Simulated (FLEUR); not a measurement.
# 1 ML Fe on Pt(001), 5 substrate layers: moments or none, part 2 of 2

Aim: find out whether 1 ML Fe on Pt(001), 5 substrate layers carries moments when they start parallel, and what they gain.

FLEUR MaX-R8.1; LDA (VWN); all-electron FLAPW film, Dirac cores, scalar-relativistic bands.

So far. Step 2 (Start 1: ferro +): After 84 cycles the largest moment stands at 3.03 μB. Step 3 (Start 2: no spin polarisation): It lies 851 meV a seeded atom over the first start.

## (5) Spin–orbit coupling, moments along z

Level of this step: LDA (VWN); all-electron FLAPW film, Dirac cores, scalar-relativistic bands with spin-orbit coupling (FLEUR).

Spin–orbit coupling ties the spins to the lattice and lets orbital moments form.

A new self-consistent run of the start ferro +, with the moments along z.

The input, inp.xml:

```
<?xml version="1.0" encoding="UTF-8" standalone="no"?>
<fleurInput fleurInputVersion="0.39">
   <comment>
      FePt5
   </comment>
   <calculationSetup>
      <cutoffs Kmax="3.6" Gmax="10.8" GmaxXC="10.8" numbands="216"/>
      <scfLoop itmax="120" minDistance="0.00002" maxIterBroyd="15" imix="Anderson" alpha="0.03" precondParam="0.0" spinf="2.0" sdNocoIR="T"/>
      <coreElectrons ctail="T" frcor="F" kcrel="0" coretail_lmax="0"/>
      <xcFunctional name="vwn" relativisticCorrections="F"/>
      <magnetism jspins="2"/>
      <soc l_soc="T" theta="0.0" phi="0.0" spav="F"/>
      <expertModes spex="0" secvar="F"/>
      <geometryOptimization l_f="F" forcealpha="1.0" forcemix="BFGS" epsdisp="0.00001" epsforce="0.00001"/>
      <ldaU l_linMix="F" mixParam="0.05" spinf="1.0"/>
   </calculationSetup>
   <cell>
      <bzIntegration valenceElectrons="96.0" mode="hist" fermiSmearingEnergy="0.00183747">
         <kPointListSelection listName="default-1"/>
         <xi:include xmlns:xi="http://www.w3.org/2001/XInclude" href="kpts.xml"> </xi:include>
      </bzIntegration>
      <xi:include xmlns:xi="http://www.w3.org/2001/XInclude" href="sym.xml"> </xi:include>
      <filmLattice scale="1.0" dVac="23.74" dTilda="26.24">
         <bravaisMatrixFilm>
            <row-1>    5.2404580976381219     0.0000000000000000</row-1>
            <row-2>    0.0000000000000000     5.2404580976381219</row-2>
         </bravaisMatrixFilm>
         <vacuumEnergyParameters vacuum="1" spinUp="-.25" spinDown="-.25"/>
         <vacuumEnergyParameters vacuum="2" spinUp="-.25" spinDown="-.25"/>
      </filmLattice>
   </cell>
   <atomSpecies>
      <species name="Platinum (Pt)" element="Pt" atomicNumber="78">
         <mtSphere radius="2.38" gridPoints="787" logIncrement="0.017"/>
         <atomicCutoffs lmax="8" lnonsphr="6"/>
         <electronConfig flipSpins="F">
            <coreConfig>(1s1/2) (2s1/2) (2p1/2) (2p3/2) (3s1/2) (3p1/2) (3p3/2) (4s1/2) (3d3/2) (3d5/2) (4p1/2) (4p3/2) (5s1/2) (4d3/2) (4d5/2) (4f5/2) (4f7/2)</coreConfig>
            <valenceConfig>(5p1/2) (5p3/2) (6s1/2) (5d3/2) (5d5/2)</valenceConfig>
            <stateOccupation state="(6s1/2)" spinUp="0.500000" spinDown="0.500000"/>
            <stateOccupation state="(5d3/2)" spinUp="1.800000" spinDown="1.800000"/>
            <stateOccupation state="(5d5/2)" spinUp="2.700000" spinDown="2.700000"/>
         </electronConfig>
         <energyParameters s="6" p="6" d="5" f="5"/>
         <lo type="SCLO" l="1" n="5" eDeriv="0"/>
      </species>
      <species name="Iron (Fe) 2.800" element="Fe" atomicNumber="26">
         <mtSphere radius="2.38" gridPoints="787" logIncrement="0.016"/>
         <atomicCutoffs lmax="8" lnonsphr="6"/>
         <electronConfig flipSpins="F">
            <coreConfig>(1s1/2) (2s1/2) (2p1/2) (2p3/2)</coreConfig>
            <valenceConfig>(3s1/2) (3p1/2) (3p3/2) (4s1/2) (3d3/2) (3d5/2)</valenceConfig>
            <stateOccupation state="(3d3/2)" spinUp="1.4" spinDown="1.0"/>
            <stateOccupation state="(3d5/2)" spinUp="3.0" spinDown="0.6"/>
         </electronConfig>
         <energyParameters s="4" p="4" d="3" f="4"/>
         <lo type="SCLO" l="0" n="3" eDeriv="0"/>
         <lo type="SCLO" l="1" n="3" eDeriv="0"/>
      </species>
   </atomSpecies>
   <atomGroups>
      <atomGroup species="Platinum (Pt)">
         <filmPos label="                   1">.0000000000 .0000000000 -9.0905520264</filmPos>
         <force calculate="T" relaxXYZ="TTT"/>
      </atomGroup>
      <atomGroup species="Platinum (Pt)">
         <filmPos label="                   2">1.000/2.000 1.000/2.000 -5.3849917306</filmPos>
         <force calculate="T" relaxXYZ="TTT"/>
      </atomGroup>
      <atomGroup species="Platinum (Pt)">
         <filmPos label="                   3">.0000000000 .0000000000 -1.6793867977</filmPos>
         <force calculate="T" relaxXYZ="TTT"/>
      </atomGroup>
      <atomGroup species="Platinum (Pt)">
         <filmPos label="                   4">1.000/2.000 1.000/2.000 2.0261734981</filmPos>
         <force calculate="T" relaxXYZ="TTT"/>
      </atomGroup>
      <atomGroup species="Platinum (Pt)">
         <filmPos label="                   5">.0000000000 .0000000000 5.7317337938</filmPos>
         <force calculate="T" relaxXYZ="TTT"/>
      </atomGroup>
      <atomGroup species="Iron (Fe) 2.800">
         <filmPos label="                   6">1.000/2.000 1.000/2.000 9.0905520264</filmPos>
         <force calculate="T" relaxXYZ="TTT"/>
      </atomGroup>
   </atomGroups>
   <output dos="F" band="F" slice="F">
      <bandDOS minEnergy="-.5*Htr" maxEnergy="0.5*Htr" sigma="0.015" storeEVData="T"/>
      <plotting iplot="0" polar="F">
         <plot TwoD="T" vec1="  1.0  0.0  0.0" vec2="  0.0  1.0  0.0" vec3="  0.0  0.0  1.0" zero="  0.0  0.0 -0.5" file="plot"/>
      </plotting>
      <moessbauerParams electricFieldGradient="F" isomerShift="F" coreHyperfine="F" valenceHyperfine="F"/>
   </output>
</fleurInput>
```

The input, crystal.txt:

```
FePt5
&input film=T cartesian=F /
2.77313100000  0.00000000000  0.00000000000
0.00000000000  2.77313100000  0.00000000000
0.00000000000  0.00000000000  1.00000000000
1.8897261246
1.0 1.0 1.0

6
78 0.00000000000  0.00000000000  -9.09055202638
78 0.50000000000  0.50000000000  -5.38499173063
78 0.00000000000  0.00000000000  -1.67938679765
78 0.50000000000  0.50000000000  2.02617349810
78 0.00000000000  0.00000000000  5.73173379384
26 0.50000000000  0.50000000000  9.09055202638 : 2.800

&soc 0.0000000 0.0000000 /
&kpt div1=10 div2=10 div3=1 gamma=T /
```

Run with:

```sh
OMP_NUM_THREADS=1 inpgen -f crystal.txt > inpgen.log  # inp.xml is then edited as shown
OMP_NUM_THREADS=1 mpirun -n 4 fleur_MPI > fleur.log
```

Log:

```text
[banner, memory and clock lines left out]
Welcome to FLEUR        (www.flapw.de)
      MaX-Release 8.1          (www.max-centre.eu)

 ========== k-point set info ==========
 Selected k-point list: default-1
 k-point list type: mesh
 0 x 0 x 0
 Number of k points: 28

 [... set-up left out ...]
 Iteration:     1   Distance:      46.87326150 me/bohr^3
 Iteration:     2   Distance:      86.24116121 me/bohr^3
 Iteration:     3   Distance:      43.96121969 me/bohr^3
 Iteration:     4   Distance:      61.54226977 me/bohr^3
 Iteration:     5   Distance:      38.18629936 me/bohr^3
 Iteration:     6   Distance:      21.37488986 me/bohr^3
 Iteration:     7   Distance:      18.18578788 me/bohr^3
 Iteration:     8   Distance:      15.69865918 me/bohr^3
 Iteration:     9   Distance:      18.03365430 me/bohr^3
 Iteration:    10   Distance:      22.30361230 me/bohr^3
[... 74 iterations left out ...]
 Iteration:    85   Distance:       0.00003193 me/bohr^3
 Iteration:    86   Distance:       0.00017864 me/bohr^3
 Iteration:    87   Distance:       0.00005100 me/bohr^3
 Iteration:    88   Distance:       0.00004321 me/bohr^3
 Iteration:    89   Distance:       0.00004363 me/bohr^3
 Iteration:    90   Distance:       0.00015054 me/bohr^3
 Iteration:    91   Distance:       0.00002872 me/bohr^3
 Iteration:    92   Distance:       0.00007681 me/bohr^3
 Iteration:    93   Distance:       0.00008512 me/bohr^3
 Iteration:    94   Distance:       0.00001581 me/bohr^3

 ********************************************************************
 Run finished successfully
 Stop message:
   all done
 ********************************************************************

--- out.xml (last complete iteration) ---
<iteration numberForCurrentRun="   94" overallNumber="   94">
         [... left out ...]
         <bandgap value="0.0000000000" units="eV"/>
         <sumValenceSingleParticleEnergies value="-99.6430129126" units="Htr"/>
         <FermiEnergy value="-0.1675746847" units="Htr"/>
         [... left out ...]
         <magneticMomentsInMTSpheres units="muBohr">
            <globalMagMoment atomType="1" vec="0.00000   0.00000  -0.00884"/>
            <globalMagMoment atomType="2" vec="0.00000   0.00000  -0.02055"/>
            <globalMagMoment atomType="3" vec="0.00000   0.00000  -0.00684"/>
            <globalMagMoment atomType="4" vec="0.00000   0.00000   0.01647"/>
            <globalMagMoment atomType="5" vec="0.00000   0.00000   0.25723"/>
            <globalMagMoment atomType="6" vec="0.00000   0.00000   3.02605"/>
         </magneticMomentsInMTSpheres>
         <orbitalMomentsInMTSpheres units="muBohr">
            <globalMagMoment atomType="1" vec="0.00000   0.00000  -0.00327"/>
            <globalMagMoment atomType="2" vec="0.00000   0.00000  -0.00868"/>
            <globalMagMoment atomType="3" vec="0.00000   0.00000   0.00189"/>
            <globalMagMoment atomType="4" vec="0.00000   0.00000   0.00495"/>
[... rest left out ...]
```

Wall time 19 min (4 MPI ranks of Intel Xeon Platinum 8375C at 2.90GHz (Ice Lake), shared host); peak memory 0.82 GiB.

Spin moment in the muffin-tin sphere by atom:

| atom | spin moment in the muffin-tin sphere (μB) |
| --- | --- |
| Pt1 | -0.01 |
| Pt2 | -0.02 |
| Pt3 | -0.01 |
| Pt4 | 0.02 |
| Pt5 | 0.26 |
| Fe6 | 3.03 |

Read from the output:

```
free energy                                                       : -2542989.3621 eV
program's band gap on this mesh (in a metal only a level spacing) : 0 eV
magnetization                                                     : 3.300 μB
final state                                                       : ferromagnetic
orbital moment along the spin                                     : 0.07643 μB
```

Orbital moment in the sphere, along the spin axis by atom:

| atom | orbital moment in the sphere, along the spin axis (μB) |
| --- | --- |
| Pt1 | -0.0033 |
| Pt2 | -0.0087 |
| Pt3 | 0.0019 |
| Pt4 | 0.0050 |
| Pt5 | 0.0277 |
| Fe6 | 0.0764 |

## (6) Summary of results

```yaml
lower_run: with moments
largest_site_spin_moment: 3.03 μB
energy_gained_by_spin_polarisation: 851 meV a seeded atom
orbital_moment_on_the_atom_of_largest_spin_along_its_spin_spin_orbit_run: 0.0764 μB
```

**Reading.** The crystal holds moments, up to 3.03 μB, and the spinless run lies 851 meV a seeded atom higher. The orbital moment is parallel to the spin. No antiferromagnetic order was tried, so the session says nothing on how the moments order. A substrate of 5 unrelaxed layers is a model; thickness and relaxation can move these numbers.

[Logs and program files are shortened in this print: banners, set-up blocks, solver, clock and traceback lines can be left out without a mark of their own.]

[Logs are printed without paths, hosts, clocks, repeated set-up lines and the standing remarks that a program may print on its own settings, such as how far it seeks lower states.]

[Hosts, paths, dates, database ids (printed as entryN), source tags and the programs' standing remarks are cut or masked in the printed files.]

[Where a cell is said to come from a database of computed structures, the database is the Materials Project.]
